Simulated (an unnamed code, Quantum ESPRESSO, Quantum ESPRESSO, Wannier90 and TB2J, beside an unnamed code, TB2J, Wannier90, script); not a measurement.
**TB2J couplings of free-standing triangular Ru monolayer, spacing 3.069 A against the force theorem without a model**

How far can couplings from a Wannier model of free-standing triangular Ru monolayer, spacing 3.069 A be trusted?

Program: Quantum ESPRESSO, Wannier90 and TB2J, beside the unnamed code. Level of theory: PBE, plane waves, collinear spins. Results are calculated unless marked as measured.

This account leaves out most program logs.

In doubt: couplings from runs with rigid moments are approximate, which would bear on exchange couplings and what follows from them.

## (1) The structure

The cell holds 1 atom: 1 Ru. Its edges and angles: a = 3.069 Å, b = 3.069 Å, c = 14.000 Å, α = 90.0°, β = 90.0°, γ = 120.0°. model lattice. Vacuum lies along c.

 

## (2) The magnetic state

Isotropic couplings come from the two spin channels of a collinear state, so this run has no spin–orbit coupling. It also sets the energy scale for the windows.

Starting order: parallel moments.

File scf.in:

```
&control
  calculation = 'scf', prefix = 'w', outdir = './tmp', pseudo_dir = './pseudo'
/
&system
  ibrav = 0, nat = 1, ntyp = 1
  ecutwfc = 71
  occupations = 'smearing', smearing = 'fd', degauss = 0.003675
  nbnd = 16
  nspin = 2
  starting_magnetization(1) = 0.141
/
&electrons
  conv_thr = 1e-09, mixing_beta = 0.4, mixing_mode = 'plain', electron_maxstep = 100
/
CELL_PARAMETERS angstrom
 3.06900000 0.00000000 0.00000000
 -1.53450000 2.65783200 0.00000000
 0.00000000 0.00000000 14.00000000
ATOMIC_SPECIES
 Ru 1.0 Ru.upf
ATOMIC_POSITIONS crystal
 Ru 0.00000000 0.00000000 0.50000000
K_POINTS automatic
 8 8 1 0 0 0
```

The run is started by

```bash
$ OMP_NUM_THREADS=1 mpirun -n 2 pw.x -nk 2 -in scf.in > scf.out
```

Hardware: 2 MPI ranks of Arm Neoverse V2, shared host.

Read from the output:

```
Fermi energy           : -1.275 eV
magnetization          : 2.34 μB
absolute magnetization : 2.35 μB
```

Spin moment in the sphere by atom:

| atom | spin moment in the sphere (μB) |
| --- | --- |
| Ru1 | 2.16 |

The run ends ferromagnetic, in the typed pattern.

## (3) Non-self-consistent run

This interface needs every point of a uniform mesh, without symmetry, and many empty states for the outer window.

File nscf.in:

```
&control
  calculation = 'nscf', prefix = 'w', outdir = './tmp', pseudo_dir = './pseudo', verbosity = 'low'
/
&system
  ibrav = 0, nat = 1, ntyp = 1
  ecutwfc = 71
  occupations = 'smearing', smearing = 'fd', degauss = 0.003675
  nbnd = 45
  nspin = 2
  starting_magnetization(1) = 0.141
  nosym = .true., noinv = .true.
/
&electrons
  conv_thr = 1e-09, mixing_beta = 0.4, mixing_mode = 'plain', electron_maxstep = 100, diago_full_acc = .true.
/
CELL_PARAMETERS angstrom
 3.06900000 0.00000000 0.00000000
 -1.53450000 2.65783200 0.00000000
 0.00000000 0.00000000 14.00000000
ATOMIC_SPECIES
 Ru 1.0 Ru.upf
ATOMIC_POSITIONS crystal
 Ru 0.00000000 0.00000000 0.50000000
K_POINTS crystal
25
 0.0000000000 0.0000000000 0.0000000000 0.04000000
 0.0000000000 0.2000000000 0.0000000000 0.04000000
 0.0000000000 0.4000000000 0.0000000000 0.04000000
 ... (the rest of the uniform mesh)
```

The run is started by

```bash
$ OMP_NUM_THREADS=1 mpirun -n 2 pw.x -nk 2 -in nscf.in > nscf.out
```

## (4) The interface to Wannier90, spin up

Overlaps and projections are written for Wannier90; the same call with spin_component = 'down' serves the other channel.

File pw2wan.in:

```
&inputpp
  outdir = './tmp', prefix = 'w', seedname = 'w_up'
  write_mmn = .true., write_amn = .true., spin_component = 'up'
/
```

The run is started by

```bash
$ OMP_NUM_THREADS=1 mpirun -n 2 pw2wannier90.x -in pw2wan.in > pw2wannier90_up.out
```

Hardware: 2 MPI ranks.

## (5) Wannier90, spin up

Wannier90 first disentangles the subspace, then fixes the gauge.

File w_up.win:

```
num_wann = 9
num_bands = 41
exclude_bands = 1-4
dis_win_max = 25.89
dis_froz_max = 1.72
dis_num_iter = 200
dis_conv_tol = 1e-7
dis_mix_ratio = 0.8
num_iter = 100
conv_tol = 1e-6
conv_window = 4
num_print_cycles = 50
guiding_centres = true
write_hr = true
write_xyz = true
begin projections
f=0.000000,0.000000,0.500000:s;p;d
end projections
begin unit_cell_cart
ang
 3.06900000 0.00000000 0.00000000
 -1.53450000 2.65783200 0.00000000
 0.00000000 0.00000000 14.00000000
end unit_cell_cart
begin atoms_frac
Ru 0.00000000 0.00000000 0.50000000
end atoms_frac
mp_grid = 5 5 1
begin kpoints
 0.0000000000 0.0000000000 0.0000000000
 0.0000000000 0.2000000000 0.0000000000
 0.0000000000 0.4000000000 0.0000000000
 ... (the rest of the uniform mesh)
end kpoints
```

The run is started by

```bash
$ OMP_NUM_THREADS=1 mpirun -n 2 wannier90.x w_up > wannier90_up.out
```

Numbers from this step:

- gauge-invariant spread: 9.468 Å²
- diagonal spread: 0.01421 Å²
- off-diagonal spread: 2.783 Å²
- total spread: 12.27 Å²

Interpolated by postw90 (geninterp) along a path through the zone, the model misses the run's bands near the Fermi energy by 28 meV r.m.s. (244 meV at most).

## (6) Wannier90, spin down

w_dn.win is the same file as w_up.win; the overlaps are those of the other spin channel.

The run is started by

```bash
$ OMP_NUM_THREADS=1 mpirun -n 2 wannier90.x w_dn > wannier90_dn.out
```

Numbers from this step:

```yaml
gauge_invariant_spread: 9.137 Å²
diagonal_spread: 0.01031 Å²
off_diagonal_spread: 2.736 Å²
total_spread: 11.88 Å²
```

Interpolated by postw90 (geninterp) along a path through the zone, the model misses the run's bands near the Fermi energy by 19 meV r.m.s. (106 meV at most).

## (7) Couplings by TB2J, mesh 9×9×1

TB2J builds Green's functions from the two spin models and rotates the on-site exchange splitting of each magnetic atom.

The run is started by

```bash
$ OMP_NUM_THREADS=1 wann2J.py --posfile POSCAR --efermi -1.2752 --kmesh 9 9 1 --elements Ru --prefix_up w_up --prefix_down w_dn --emin -5.2 --nz 60 --rcut 8 --np 1 --output_path TB2J_results > tb2j.out
```

exchange.out, its first lines:

```text
==========================================================================================
Information:
Exchange parameters generated by TB2J 0.9.22
 Input from collinear Wannier90 data.
 Tight binding data from ./.
 Prefix of wannier function files:w_up and w_dn.
Warning: Please check if the noise level of Wannier function Hamiltonian to make sure it is much smaller than the exchange values.

Wannier90 WS interpolation: global ndegen Wigner-Seitz weights (scheme 1).

==========================================================================================
Cell (Angstrom):
3.06900000  0.00000000  0.00000000
-1.53450000  2.65783200  0.00000000
0.00000000  0.00000000  14.00000000

==========================================================================================
Atoms:
(Note: charge and magmoms only count the wannier functions.)
Atom number        x             y             z       w_charge  w_magmom
Ru1             0.00000000    0.00000000    7.00000000    8.0111    2.5330
Total                                                     8.0111    2.5330

==========================================================================================
Orbitals used in decomposition:
The name of the orbitals for the decomposition:
Ru1 : ['orb_1', 'orb_2', 'orb_3', 'orb_4', 'orb_5', 'orb_6', 'orb_7', 'orb_8', 'orb_9']

==========================================================================================
Exchange:
    i      j          R        J_iso(meV)          vector          distance(A)
----------------------------------------------------------------------------------------
   Ru1   Ru1   ( -1,   0,   0) -2.1222   (-3.069,  0.000,  0.000)  3.069
J_iso: -2.1222
Combined J tensor (meV) [J = Jiso*I + DMI_antisymmetric + Jani_symmetric]:
[[-2.122  0.     0.   ]
 [ 0.    -2.122  0.   ]
 [ 0.     0.    -2.122]]
----------------------------------------------------------------------------------------
   Ru1   Ru1   (  1,   0,   0) -2.1222   ( 3.069,  0.000,  0.000)  3.069
J_iso: -2.1222
Combined J tensor (meV) [J = Jiso*I + DMI_antisymmetric + Jani_symmetric]:
[[-2.122  0.     0.   ]
 [ 0.    -2.122  0.   ]
 [ 0.     0.    -2.122]]
----------------------------------------------------------------------------------------
   Ru1   Ru1   ( -1,  -1,   0) 131.7361   (-1.534, -2.658,  0.000)  3.069
J_iso: 131.7361
Combined J tensor (meV) [J = Jiso*I + DMI_antisymmetric + Jani_symmetric]:
[[131.736   0.      0.   ]
 [  0.    131.736   0.   ]
 [  0.      0.    131.736]]
----------------------------------------------------------------------------------------
   Ru1   Ru1   (  0,  -1,   0) -121.2567   ( 1.534, -2.658,  0.000)  3.069
J_iso: -121.2567
Combined J tensor (meV) [J = Jiso*I + DMI_antisymmetric + Jani_symmetric]:
[[-121.257    0.       0.   ]
 [   0.    -121.257    0.   ]
 [   0.       0.    -121.257]]
----------------------------------------------------------------------------------------
```

## (8) The force theorem without a model

The same theorem can be summed over the plane-wave states with the whole exchange field, which needs no model and serves as the reference.

File input.yaml:

```yaml
crystal:
  lattice:
    - [3.069, 0.0, 0.0]
    - [-1.5345, 2.657832, 0.0]
    - [0.0, 0.0, 14.0]
  atoms:
    - { symbol: Ru, position: [0.0, 0.0, 0.5], spin: 1.5 }
magnetization:
  spin_polarized: true
kpoints:
  mp_grid: { grid: [8, 8, 1] }
scf:
  occupations: { method: fermi_dirac, width: 0.1 }
  max_iter: 120
hamiltonian:
  xc: pbe
output:
  eigenstates:
    nscf_kmesh: { grid: [10, 10, 1] }
    top_band: c24
    exchange_couplings: { magnetic: [{ species: Ru }], moments: rigid }
```

The run is started by

```bash
$ dft run input.yaml --threads 2 --pin off --max-ram 5120MiB --backend cpu --events-out ev --progress --plain --runs-dir out
```

Wall time 3.3 s (2 threads); peak memory 0.44 GiB.

Both sets by shell (meV; means, or a range where the pairs of a shell differ clearly):

| pair | distance (Å) | pairs | TB2J | without a model |
| --- | --- | --- | --- | --- |
| Ru-Ru | 3.069 | 6 | -121 to 132 | 14.2 |
| Ru-Ru | 5.316 | 6 | -26.9 to -10.2 | -1.58 |

## (9) What came out

* J of Ru-Ru at 3.069 Å, TB2J (E = −Σ J e·e, ordered pairs): -121 to 132 meV
* J of Ru-Ru at 3.069 Å, without a model: 14.2 meV
* r.m.s. difference over the listed pairs: 737 % of the reference

What this shows: For the strongest shell of the reference, Ru-Ru at 3.069 Å, TB2J gives -121 to 132 meV and the sum without a model 14.2 meV; over all listed pairs the two differ by 737 % of the reference (r.m.s.). Bonds that the symmetry of this state makes equal differ in TB2J by up to 192 % of its largest coupling, so the Wannier model or TB2J's handling of it breaks the symmetry, and the couplings can't be used. TB2J takes the on-site part of the exchange splitting and leaves out spin-dependent hoppings, so its couplings hang on the Wannier functions; known faults of TB2J with misplaced Wannier centres can add to a miss. The reference is free of that choice, but its convergence in the mesh wasn't tested. Potentials (norm-conserving and PAW), meshes and smearings (0.05 and 0.1 eV) differ too, and the largest site moments are 2.16 and 2.19 μB. Both rotate rigid moments at a frozen potential, which can miss size and sign. The typed state was kept; it was not shown to be the lowest, and a real sample may order otherwise.

[Logs and program files are shortened in this print: banners, set-up blocks, solver, clock and traceback lines can be left out without a mark of their own.]

[Logs are printed without paths, hosts, clocks, repeated set-up lines and the standing remarks that a program may print on its own settings, such as how far it seeks lower states.]

[Hosts, paths, dates, database ids (printed as entryN), source tags and the programs' standing remarks are cut or masked in the printed files.]

[Where a cell is said to come from a database of computed structures, the database is the Materials Project.]

[Lattice constants of own cells that a recipe calls measured were typed without a cited source.]

[This study's Quantum ESPRESSO runs used version 7.5.]
